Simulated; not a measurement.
**Se on Ta(110): change of the work function**

Wanted: Δφ(θ) for Se/Ta(110), starting from the hollow site.

Method: plane-wave DFT, PBE, built-in PAW.

Most raw output is cut from this account.

## (1) The structure

The cell holds 4 atoms: 4 Ta. Cell: a = 2.867 Å, b = 2.867 Å, c = 25.022 Å, α = 90.0°, β = 90.0°, γ = 70.5°. Vacuum lies along c.

## (2) The clean slab

The bare slab comes first, as the zero from which every change is counted. The two lowest layers are held at bulk places and the upper ones relax. The dipole correction removes the false field that a one-sided slab makes across the periodic vacuum, so each face gets a flat vacuum level of its own.

input.yaml

```yaml
crystal:
  lattice:
    - [2.3405234457, -1.655, 0.0]
    - [2.3405234457, 1.655, 0.0]
    - [0.0, 0.0, 25.0215703372]
  atoms:
    - { symbol: Ta, position: [0.0, 0.0, 0.3596896549] }
    - { symbol: Ta, position: [0.5, 0.5, 0.453229885] }
    - { symbol: Ta, position: [0.0, 0.0, 0.546770115] }
    - { symbol: Ta, position: [0.5, 0.5, 0.6403103451] }
kpoints:
  mp_grid: { grid: [12, 12, 1] }
hamiltonian:
  xc: pbe
scf:
  occupations: { method: fermi_dirac, width: 0.1 }
  convergence: { dr2_threshold: 1.0e-08 }
efield:
  axis: 3
  dipole_correction: true
  ramp_position: 0.97
  ramp_width: 0.06
relax:
  f_tol: 0.02
  max_steps: 60
  constraints: [{ sites: [0, 1] }]
output:
  write_potential: true
  write_density: true
  volumetric_format: npy
```

Launch:

```console
$ dft run input.yaml --threads 4 --pin off --max-ram 6144MiB --backend cpu --events-out ev --progress --plain --runs-dir out
```

Wall time 15 s (4 threads of Intel Xeon Platinum 8488C (Sapphire Rapids), shared host); peak memory 0.6 GiB; 54 s of CPU time.

The steps of the relaxation:

| step | energy less that of the first step (eV) | largest force component (eV/Å) |
| --- | --- | --- |
| 1 | 0.0000 | 0.4148 |
| 2 | 0.0216 | 0.7793 |
| 3 | -0.0194 | 0.0178 |

Relaxation step 2 was tried and not accepted.

Forces are held to the 4 operations that the run works with; a distortion that breaks them can't arise in this run.

The atoms that moved most (Å):

| atom | dx | dy | dz | length |
| --- | --- | --- | --- | --- |
| Ta4 | 0.000 | 0.000 | -0.089 | 0.089 |

The relaxed structure:

```xyz
4
Lattice="2.3405 -1.6550 0.0000 2.3405 1.6550 0.0000 0.0000 0.0000 25.0216" Properties=species:S:1:pos:R:3
Ta    0.0000    0.0000    9.0000
Ta    2.3405    0.0000   11.3405
Ta    0.0000    0.0000   13.6834
Ta    2.3405    0.0000   15.9328
```

Numbers from this step:

| Item | Value |
| --- | --- |
| energy at zero smearing | -39726.6887 eV |
| work function, upper face | 4.767 eV |
| work function, lower face | 4.818 eV |
| dipole along the normal | 0.002172 e·Å |
| step between the vacuum levels | -0.05074 eV |

Running mean over 2.341 Å of the planar mean; the ramp of the sawtooth is left out. The electron's electrostatic potential energy less the Fermi level by z:

| z (Å) | electron's electrostatic potential energy less the Fermi level (eV) |
| --- | --- |
| 4 | 4.82 |
| 5 | 4.80 |
| 6 | 4.62 |
| 7 | 2.96 |
| 8 | -5.19 |
| 9 | -10.1 |
| 10 | -10.0 |
| 11 | -9.98 |
| 12 | -9.96 |
| 13 | -9.96 |
| 14 | -10.3 |
| 15 | -10.9 |
| 16 | -10.1 |
| 17 | -4.55 |
| 18 | 3.18 |
| 19 | 4.60 |
| 20 | 4.75 |
| 21 | 4.77 |

The relaxation took 3 steps and lowered the energy by 0.019 eV; the largest force on the free atoms ends at 0.018 eV/Å.

The work function of the upper face is 4.77 eV.

## (3) The covered slab, k-mesh 6×6×1, coverage 0.25 ML

System of this step: Se/Ta(110). The cell holds 17 atoms: 16 Ta and 1 Se. Cell: a = 5.733 Å, b = 5.733 Å, c = 27.460 Å, α = 90.0°, β = 90.0°, γ = 70.5°. Vacuum lies along c.

The clean slab as it ended is repeated in the plane and the adsorbate is set on one face; the cell's size fixes the coverage, and the k-mesh shrinks with it to keep the sampling density about even. Adsorbate and upper layers relax, since the dipole depends on the height.

input.yaml

```yaml
crystal:
  lattice:
    - [4.6810468914, -3.31, 0.0]
    - [4.6810468914, 3.31, 0.0]
    - [0.0, 0.0, 27.4604677894]
  atoms:
    - { symbol: Ta, position: [0.0, 0.0, 0.3277438705] }
    - { symbol: Ta, position: [0.25, 0.25, 0.4129763387] }
    - { symbol: Ta, position: [0.0, 0.0, 0.4982961445] }
    - { symbol: Ta, position: [0.25, 0.25, 0.5802085131] }
    - { symbol: Ta, position: [0.0, 0.5, 0.3277438705] }
    - { symbol: Ta, position: [0.25, 0.75, 0.4129763387] }
    - { symbol: Ta, position: [0.0, 0.5, 0.4982961445] }
    - { symbol: Ta, position: [0.25, 0.75, 0.5802085131] }
    - { symbol: Ta, position: [0.5, 0.0, 0.3277438705] }
    - { symbol: Ta, position: [0.75, 0.25, 0.4129763387] }
    - { symbol: Ta, position: [0.5, 0.0, 0.4982961445] }
    - { symbol: Ta, position: [0.75, 0.25, 0.5802085131] }
    - { symbol: Ta, position: [0.5, 0.5, 0.3277438705] }
    - { symbol: Ta, position: [0.75, 0.75, 0.4129763387] }
    - { symbol: Ta, position: [0.5, 0.5, 0.4982961445] }
    - { symbol: Ta, position: [0.75, 0.75, 0.5802085131] }
    - { symbol: Se, position: [0.42, 0.42, 0.6722561295] }
kpoints:
  mp_grid: { grid: [6, 6, 1] }
hamiltonian:
  xc: pbe
scf:
  occupations: { method: fermi_dirac, width: 0.1 }
  convergence: { dr2_threshold: 1.0e-08 }
efield:
  axis: 3
  dipole_correction: true
  ramp_position: 0.97
  ramp_width: 0.06
relax:
  f_tol: 0.02
  max_steps: 60
  constraints: [{ sites: [0, 1, 4, 5, 8, 9, 12, 13] }]
output:
  dos: { projected: true, e_range: [-8, 4] }
  write_potential: true
  write_density: true
  volumetric_format: npy
  elf: true
```

The job ended after 4.3 min (4 threads; peak memory 3.2 GiB; 16 min of CPU time).

Step by step:

| step | energy less that of the first step (eV) | largest force component (eV/Å) |
| --- | --- | --- |
| 1 | 0.0000 | 3.3264 |
| 2 | -0.8397 | 2.5473 |
| 3 | -1.2905 | 0.9242 |
| 4 | -1.4546 | 0.4384 |
| 5 | -1.5365 | 0.2810 |
| 6 | -1.5745 | 0.1127 |
| 7 | -1.5872 | 0.0346 |
| 8 | -1.5886 | 0.0069 |

Forces are held to the 2 operations that the run works with; a distortion that breaks them can't arise in this run.

The atoms that moved most (Å):

| atom | dx | dy | dz | length |
| --- | --- | --- | --- | --- |
| Se17 | 0.737 | 0.000 | -0.618 | 0.962 |
| Ta8 | -0.005 | 0.134 | 0.051 | 0.143 |
| Ta12 | -0.005 | -0.134 | 0.051 | 0.143 |
| Ta16 | -0.061 | 0.000 | 0.022 | 0.065 |
| Ta4 | 0.050 | 0.000 | 0.022 | 0.055 |
| Ta3 | -0.003 | 0.000 | -0.049 | 0.049 |
| Ta15 | -0.003 | 0.000 | 0.034 | 0.034 |

The relaxed structure:

```xyz
17
Lattice="4.6810 -3.3100 0.0000 4.6810 3.3100 0.0000 0.0000 0.0000 27.4605" Properties=species:S:1:pos:R:3
Ta    0.0000    0.0000    9.0000
Ta    2.3405    0.0000   11.3405
Ta   -0.0026    0.0000   13.6342
Ta    2.3906    0.0000   15.9543
Ta    2.3405    1.6550    9.0000
Ta    4.6810    1.6550   11.3405
Ta    2.3376    1.6552   13.6836
Ta    4.6759    1.7891   15.9835
Ta    2.3405   -1.6550    9.0000
Ta    4.6810   -1.6550   11.3405
Ta    2.3376   -1.6552   13.6836
Ta    4.6759   -1.7891   15.9835
Ta    4.6810    0.0000    9.0000
Ta    7.0216    0.0000   11.3405
Ta    4.6779    0.0000   13.7177
Ta    6.9602    0.0000   15.9546
Se    4.6689    0.0000   17.8420
```

Numbers from this step:

```yaml
energy_at_zero_smearing: -164379.1077 eV
work_function_upper_face: 4.838 eV
work_function_lower_face: 4.803 eV
dipole_along_the_normal: -0.006037 e·Å
step_between_the_vacuum_levels: 0.03525 eV
```

Running mean over 2.341 Å of the planar mean; the ramp of the sawtooth is left out. Electron's electrostatic potential energy less the Fermi level against z:

| z (Å) | electron's electrostatic potential energy less the Fermi level (eV) |
| --- | --- |
| 4 | 4.80 |
| 5 | 4.78 |
| 6 | 4.61 |
| 7 | 2.97 |
| 8 | -5.20 |
| 9 | -10.1 |
| 10 | -10.0 |
| 11 | -9.98 |
| 12 | -9.98 |
| 13 | -9.95 |
| 14 | -10.1 |
| 15 | -10.5 |
| 16 | -10.3 |
| 17 | -6.14 |
| 18 | 1.27 |
| 19 | 3.61 |
| 20 | 4.71 |
| 21 | 4.83 |
| 22 | 4.84 |
| 23 | 4.84 |
| 24 | 4.84 |

The density of states has structure finer than the step of the table below, so its rows give means over 0.25 eV, whole bins alone (the curve runs from -8 to 1.98 eV). Peaks (eV: height): -1.920: 21.4, -1.410: 47.1, -1.110: 36.7, -1.020: 41.3, -0.690: 26.8, -0.270: 29.9, 0.330: 23.5.

Table of density of states by energy, zero at the Fermi level; means over each step:

| energy (eV) | density of states (states/eV a cell) |
| --- | --- |
| -7.75 | 0 |
| -7.50 | 0.0573 |
| -7.25 | 0.852 |
| -7.00 | 0.866 |
| -6.75 | 0.975 |
| -6.50 | 0.976 |
| -6.25 | 1.48 |
| -6.00 | 2.50 |
| -5.75 | 2.38 |
| -5.50 | 2.69 |
| -5.25 | 1.61 |
| -5.00 | 4.31 |
| -4.75 | 4.44 |
| -4.50 | 7.38 |
| -4.25 | 8.57 |
| -4.00 | 13.4 |
| -3.75 | 12.6 |
| -3.50 | 11.4 |
| -3.25 | 13.6 |
| -3.00 | 17.5 |
| -2.75 | 15.8 |
| -2.50 | 13.4 |
| -2.25 | 11.2 |
| -2.00 | 11.0 |
| -1.75 | 9.21 |
| -1.50 | 26.9 |
| -1.25 | 26.4 |
| -1.00 | 26.5 |
| -0.75 | 24.0 |
| -0.50 | 24.8 |
| -0.25 | 27.2 |
| 0.00 | 22.7 |
| 0.25 | 18.0 |
| 0.50 | 8.85 |
| 0.75 | 9.18 |
| 1.00 | 11.8 |
| 1.25 | 10.6 |
| 1.50 | 9.75 |
| 1.75 | 10.1 |

Projected DOS per atom over height of the atomic layer and energy from the Fermi level. Layers: Ta4 Ta4 Ta4 Ta4 Se from below.

Ten even steps from '0' (0.00 states/eV) to '9' (2.03 states/eV), each cell a mean:
```
42230
32230
42130
43230
85571
96671
87772
78861
22234
23345
45534
34435
23328
12339
11123
00011
00000
00000
00000
00000
00000
00000
```
Columns: height of the atomic layer (Å) from 9 to 17.8 (not evenly spaced); rows upwards: energy from the Fermi level (eV) from -7.96 to 1.95.

Valence density in the ca plane at fractional y = 0.499, with atoms of Ta and Se within 0.2 Å of it. It is the smooth field of the valence electrons, not physical close to the nuclei.

Ten steps, logarithmic in the rise over the least value, from '0' (0 e/Å³) to '9' (26 e/Å³), each cell a mean:
```
66531111111356642111110000000000000000000000
55321111111245431111110000000000000000000000
22111111111122211111111000000000000000000000
11111111111111111111111110000000000000000000
22111111111122211111111122100000000000000000
55321111111245531111112344310000000000000000
66531111111356652111112589521000000000000000
66531111111366652111112699631000000000000000
55421111111255542111112477421000000000000000
33211111111133321111111233210000000000000000
11111111111111111111111111100000000000000000
11111111111111111111111000000000000000000000
33211111111133321111110000000000000000000000
65421111111356542111110000000000000000000000
66531111111466652111110000000000000000000000
```
Columns run along c (16.0 Å, from fractional 0.32 to 0.91 of the cell), rows up along a (5.7 Å). Atoms in or near the plane, at fractional coordinates: Ta at (0.33, 0.00), Ta at (0.50, 0.00), Ta at (0.33, 0.50), Ta at (0.50, 0.50), Se at (0.65, 0.50).

Electrostatic potential energy in the ca plane at fractional y = 0.499, with atoms of Ta and Se within 0.2 Å of it. With pseudopotentials it is smooth inside the atoms' cores, unlike the true potential.

Ten even steps from '0' (-55 eV) to '9' (8 eV), each cell a mean:
```
00268999998510037999999999999999999999999999
33589999998743368999899999999999999999999999
77899988999877789998899999999999999999999999
88999988899988899998889999999999999999999999
77899988999877789998899888899999999999999999
33589999999753358999998666689999999999999999
00268999998510037899997677679999999999999999
00268999998510026899997678679999999999999999
11479999998631147999997666679999999999999999
55789998999865578999998766799999999999999999
88899988899988889998899999999999999999999999
88899988899988889998889999999999999999999999
55789988999865578998899999999999999999999999
11479999998620147999999999999999999999999999
00168999998500027899999999999999999999999999
```
Columns run along c (16.0 Å, from fractional 0.32 to 0.91 of the cell; values clipped at the 3rd and 97th percentile), rows up along a (5.7 Å). Atoms in or near the plane, at fractional coordinates: Ta at (0.33, 0.00), Ta at (0.50, 0.00), Ta at (0.33, 0.50), Ta at (0.50, 0.50), Se at (0.65, 0.50).

ELF in the ca plane at fractional y = 0.499, with atoms of Ta and Se within 0.2 Å of it. It is the smooth field of the valence electrons, not physical close to the nuclei.

Ten even steps from '0' (0.00) to '9' (0.86), each cell a mean:
```
55734644552574663454445421000000000000000000
77424543453257732443344321000000000000000000
33345433455323224543333332211000000000000000
33455433456533345543334566653210000000000000
33345433455323324543336788887421000000000000
77424543453257742453347888998741000000000000
55734644452474673354357744899852000000000000
23744654552572473354357623899852100000000000
77634543453377762354357866999752000000000000
55335533454235423453246888998631000000000000
33355433456432235543335677775310000000000000
33355433455432335543333444432100000000000000
55335533454235423443344321100000000000000000
77634543453377752444444421000000000000000000
23744654542571473355455421000000000000000000
```
Columns run along c (16.0 Å, from fractional 0.32 to 0.91 of the cell), rows up along a (5.7 Å). Atoms in or near the plane, at fractional coordinates: Ta at (0.33, 0.00), Ta at (0.50, 0.00), Ta at (0.33, 0.50), Ta at (0.50, 0.50), Se at (0.65, 0.50).

The relaxation took 8 steps and lowered the energy by 1.6 eV; the largest force on the free atoms ends at 0.0069 eV/Å.

By hand: a sheet of dipoles makes a step −p/(ε₀A) in the electron's potential. With e/ε₀ = 180.95 V·Å, p = -0.006037 e·Å and A = 30.99 Å², that is −180.95 × (-0.006037) / 30.99 = +0.035 eV, and the two vacuum levels of the run differ by +0.035 eV.

The covered face has 4.84 eV, +0.07 eV against the clean one; the bare back face has moved by -0.01 eV, a measure of how thin the slab is.

## (4) Adsorbate added, k-mesh 12×12×1, coverage 1 ML

System of this step: Se/Ta(110). The cell holds 5 atoms: 4 Ta and 1 Se. Its edges and angles: a = 2.867 Å, b = 2.867 Å, c = 27.460 Å, α = 90.0°, β = 90.0°, γ = 70.5°. Vacuum lies along c.

Another coverage, to see how the dipoles act on each other as their distance changes.

input.yaml, the sections that differ from step 3:

```yaml
crystal:
  lattice:
    - [2.3405234457, -1.655, 0.0]
    - [2.3405234457, 1.655, 0.0]
    - [0.0, 0.0, 27.4604677894]
  atoms:
    - { symbol: Ta, position: [0.0, 0.0, 0.3277438705] }
    - { symbol: Ta, position: [0.5, 0.5, 0.4129763387] }
    - { symbol: Ta, position: [0.0, 0.0, 0.4982961445] }
    - { symbol: Ta, position: [0.5, 0.5, 0.5802085131] }
    - { symbol: Se, position: [0.84, 0.84, 0.6722561295] }
kpoints:
  mp_grid: { grid: [12, 12, 1] }
relax:
  f_tol: 0.02
  max_steps: 60
  constraints: [{ sites: [0, 1] }]
output:
  write_potential: true
  write_density: true
  volumetric_format: npy
# hamiltonian, scf, efield: as in step 3
```

It took 42 s on 4 threads; peak memory 0.73 GiB.

Step by step:

| step | energy less that of the first step (eV) | largest force component (eV/Å) |
| --- | --- | --- |
| 1 | 0.0000 | 1.8368 |
| 2 | -0.4840 | 0.6859 |
| 3 | -0.5390 | 0.5646 |
| 4 | -0.5617 | 0.1591 |
| 5 | -0.5687 | 0.0500 |
| 6 | -0.5689 | 0.0023 |

The run keeps the 2 symmetry operations that it works with, so distortions that break them were not tested.

The atoms that moved most (Å):

| atom | dx | dy | dz | length |
| --- | --- | --- | --- | --- |
| Se5 | 0.171 | 0.000 | -0.443 | 0.475 |
| Ta4 | -0.039 | 0.000 | 0.078 | 0.087 |
| Ta3 | -0.005 | 0.000 | -0.023 | 0.024 |

The relaxed structure:

```xyz
5
Lattice="2.3405 -1.6550 0.0000 2.3405 1.6550 0.0000 0.0000 0.0000 27.4605" Properties=species:S:1:pos:R:3
Ta    0.0000    0.0000    9.0000
Ta    2.3405    0.0000   11.3405
Ta   -0.0047    0.0000   13.6600
Ta    2.3012    0.0000   16.0103
Se    4.1035    0.0000   18.0179
```

Numbers from this step:

```yaml
energy_at_zero_smearing: -45197.3970 eV
work_function_upper_face: 4.095 eV
work_function_lower_face: 4.785 eV
dipole_along_the_normal: 0.02953 e·Å
step_between_the_vacuum_levels: -0.6898 eV
```

Running mean over 2.341 Å of the planar mean; the ramp of the sawtooth is left out. Table of electron's electrostatic potential energy less the Fermi level by z:

| z (Å) | electron's electrostatic potential energy less the Fermi level (eV) |
| --- | --- |
| 4 | 4.78 |
| 5 | 4.77 |
| 6 | 4.59 |
| 7 | 2.95 |
| 8 | -5.20 |
| 9 | -10.1 |
| 10 | -10.1 |
| 11 | -9.99 |
| 12 | -10.1 |
| 13 | -10.1 |
| 14 | -9.96 |
| 15 | -10.0 |
| 16 | -10.8 |
| 17 | -10.2 |
| 18 | -5.22 |
| 19 | -1.16 |
| 20 | 3.26 |
| 21 | 4.06 |
| 22 | 4.09 |
| 23 | 4.09 |
| 24 | 4.10 |

The relaxation took 6 steps and lowered the energy by 0.57 eV; the largest force on the free atoms ends at 0.0023 eV/Å.

The covered face has 4.10 eV, -0.67 eV against the clean one; the bare back face has moved by -0.03 eV, a measure of how thin the slab is.

## (5) Work function against coverage

This step: plane-wave DFT, PBE, built-in PAW; work function against coverage.

The runs are now put side by side.

This step gave:

| Property | Result |
| --- | --- |
| work function of the clean face | 4.767 eV |
| largest change of the work function | -0.6718 eV |

Work function of the covered face against coverage:

| coverage (adsorbates/nm²) | work function of the covered face (eV) |
| --- | --- |
| 0.00 | 4.77 |
| 3.23 | 4.84 |
| 12.91 | 4.10 |

The dipole per adsorbate comes from the change of the cell's dipole. Coverage, by row:

| coverage (1/nm²) | coverage (ML) | work function (eV) | change (eV) | dipole per adsorbate, positive end outwards (debye) | mean height of the added atoms over the highest substrate atom (Å) |
| --- | --- | --- | --- | --- | --- |
| 3.227 | 0.25 | 4.838 | 0.07158 | -0.071 | 1.858 |
| 12.91 | 1 | 4.095 | -0.6718 | 0.131 | 2.008 |

## (6) Results

```yaml
work_function_of_the_clean_face: 4.77 eV
work_function_at_0p25_ml: 4.84 eV
work_function_at_1_ml: 4.10 eV
dipole_per_adsorbate_at_0p25_ml_positive_end_outwards: -0.07 D
```

At the lowest coverage Se changes the work function of Ta(110) by under 0.15 eV, within the error of so thin a slab; the largest change, -0.67 eV, comes at higher coverage. At the highest coverage the adsorbates are pressed to about 2.9 Å, closer than unbonded atoms of this kind usually come, so a real layer may not reach it. The slab has 4 layers, at the tabulated experimental lattice constant, one starting site was run, and quantum-size effects of a slab this thin can reach one or two tenths of an eV.

[Logs are printed without paths, hosts, clocks, repeated set-up lines and the standing remarks that a program may print on its own settings, such as how far it seeks lower states.]

[Hosts, paths, dates, database ids (printed as entryN), source tags and the programs' standing remarks are cut or masked in the printed files.]

[Maps of the electrostatic potential energy from the program leave out the sawtooth potential of an applied field or a dipole correction, so their vacuum need not be flat; planar profiles and work functions include it.]
